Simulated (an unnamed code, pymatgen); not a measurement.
# What does BiB₂ look like in a diffractometer?

```cif
data_sample
_cell_length_a 3.18862
_cell_length_b 3.18862
_cell_length_c 4.76655
_cell_angle_alpha 90.0000
_cell_angle_beta 90.0000
_cell_angle_gamma 120.0000
_space_group_name_H-M_alt 'P6/mmm'
_space_group_IT_number 191
loop_
_space_group_symop_operation_xyz
  'x,y,z'
  '-x,-y,-z'
  'x-y,x,z'
  '-x+y,-x,-z'
  '-y,x-y,z'
  'y,-x+y,-z'
  '-x,-y,z'
  'x,y,-z'
  '-x+y,-x,z'
  'x-y,x,-z'
  'y,-x+y,z'
  '-y,x-y,-z'
  '-y,-x,-z'
  'y,x,z'
  '-x,-x+y,-z'
  'x,x-y,z'
  '-x+y,y,-z'
  'x-y,-y,z'
  'y,x,-z'
  '-y,-x,z'
  'x,x-y,-z'
  '-x,-x+y,z'
  'x-y,-y,-z'
  '-x+y,y,z'
loop_
_atom_site_label
_atom_site_type_symbol
_atom_site_fract_x
_atom_site_fract_y
_atom_site_fract_z
_atom_site_occupancy
  Bi1 Bi 0.000000 0.000000 0.000000 1
  B1 B 0.666667 0.333333 0.500000 1
```

The structure is made up (other elements in a known structure type) and was relaxed with DFT (PBE) in that symmetry; it need not be stable.

Q: Which lines appear with Mo Kα1 X-rays, λ = 0.7093 Å between 2° and 60°, and how strong are they (the 25 strongest lines; no thermal factor)?

```tsv
2θ (°)	d (Å)	I	hkl
8.534	4.7665	64.2	001
14.758	2.7614	61.5	100
17.071	2.3894	100.0	101
17.116	2.3833	17.8	002
22.672	1.8042	41.1	102
25.706	1.5943	17.5	110
27.131	1.5120	23.4	111
29.768	1.3807	9.5	200
29.846	1.3772	21.3	103
31.022	1.3262	19.0	201
31.047	1.3251	20.1	112
34.537	1.1947	12.2	202
36.737	1.1254	9.4	113
37.827	1.0941	9.2	104
39.729	1.0437	7.8	210
39.790	1.0422	8.8	203
40.711	1.0196	16.4	211
43.548	0.9561	11.6	212
43.624	0.9545	6.9	114
46.299	0.9021	4.7	204
46.353	0.9011	5.3	105
47.977	0.8723	9.5	213
48.790	0.8587	4.7	302
53.706	0.7851	5.6	214
55.939	0.7562	5.5	311
```

The strongest lines are 101 at 17.07°, 001 at 8.53° and 100 at 14.76°. Calculated with pymatgen: kinematic powder X-ray diffraction, neutral independent atoms without anomalous dispersion, Lorentz-polarisation factor of an unpolarised beam without monochromator.

Intensity goes as |F|² × multiplicity × Lorentz-polarisation factor, with F = Σ f exp(−B s²) × Σ exp 2πi(hx + ky + lz) over the elements, s = sin θ/λ (f in electrons):

| hkl | s (Å⁻¹) | Bi: f·T × phase sum | B: f·T × phase sum | abs F | m | LP | I |
| --- | --- | --- | --- | --- | --- | --- | --- |
| 101 | 0.209 | 69.48 × (1.00) | 2.61 × (1.00) | 72.1 | 12 | 87.8 | 100.0 |
| 001 | 0.105 | 78.05 × (1.00) | 3.98 × (-2.00) | 70.1 | 2 | 358.3 | 64.2 |
| 201 | 0.377 | 57.02 × (1.00) | 1.73 × (1.00) | 58.7 | 12 | 25.2 | 19.0 |

For 101, |F| is 97 % of what all atoms in phase would give; for 201 it is 97 %.

Predict the lines for neutrons of λ = 1.909 Å (absorption by B left out), 5° to 150° (lines of intensity 0.5 or more), with isotropic B of 0.95 Å² (Bi) and 2.29 Å² (B).

```
 2θ (°)   d (Å)      I  hkl
 23.103  4.7665    1.3  001
 40.444  2.7614    4.4  100
 47.090  2.3894  100.0  101
 47.219  2.3833   31.1  002
 63.880  1.8042    4.4  102
 73.552  1.5943   39.9  110
 87.468  1.3807    1.6  200
 87.751  1.3772   32.9  103
 92.064  1.3262   30.7  201
 92.158  1.3251   55.0  112
106.058  1.1947    3.1  202
106.451  1.1916    7.7  004
121.477  1.0941    3.2  104
132.274  1.0437    3.6  210
132.658  1.0422   25.7  203
138.841  1.0196   54.6  211
```

The strongest lines are 101 at 47.09°, 112 at 92.16° and 211 at 138.84°. Calculated with pymatgen: kinematic powder neutron diffraction, constant wavelength, bound coherent scattering lengths of natural elements, Lorentz factor 1/(sin² θ cos θ), nuclear scattering alone.

Scattering powers: Bi Z = 83, b = 8.532 fm and B Z = 5, b = 5.3 fm.

Natural B absorbs thermal neutrons strongly, which the calculation leaves out; a real measurement needs a thin or isotope-enriched sample.

Wall times of the underlying runs (BiB2), all on 4 threads of Arm Neoverse V2, shared host:

| program | run | level | atoms | k-mesh | cutoff | wall time |
| --- | --- | --- | --- | --- | --- | --- |
| pymatgen | X-ray powder pattern | – | – | – | – | 1.2 s |
| pymatgen | neutron powder pattern | – | – | – | – | 1.2 s |
| unnamed code | cell relaxation | PBE | 3 | 8×8×7 | 420 eV | 5.3 s |

[Logs are printed without paths, hosts, clocks, repeated set-up lines and the standing remarks that a program may print on its own settings, such as how far it seeks lower states.]

[A formula made up here can match a known compound.]
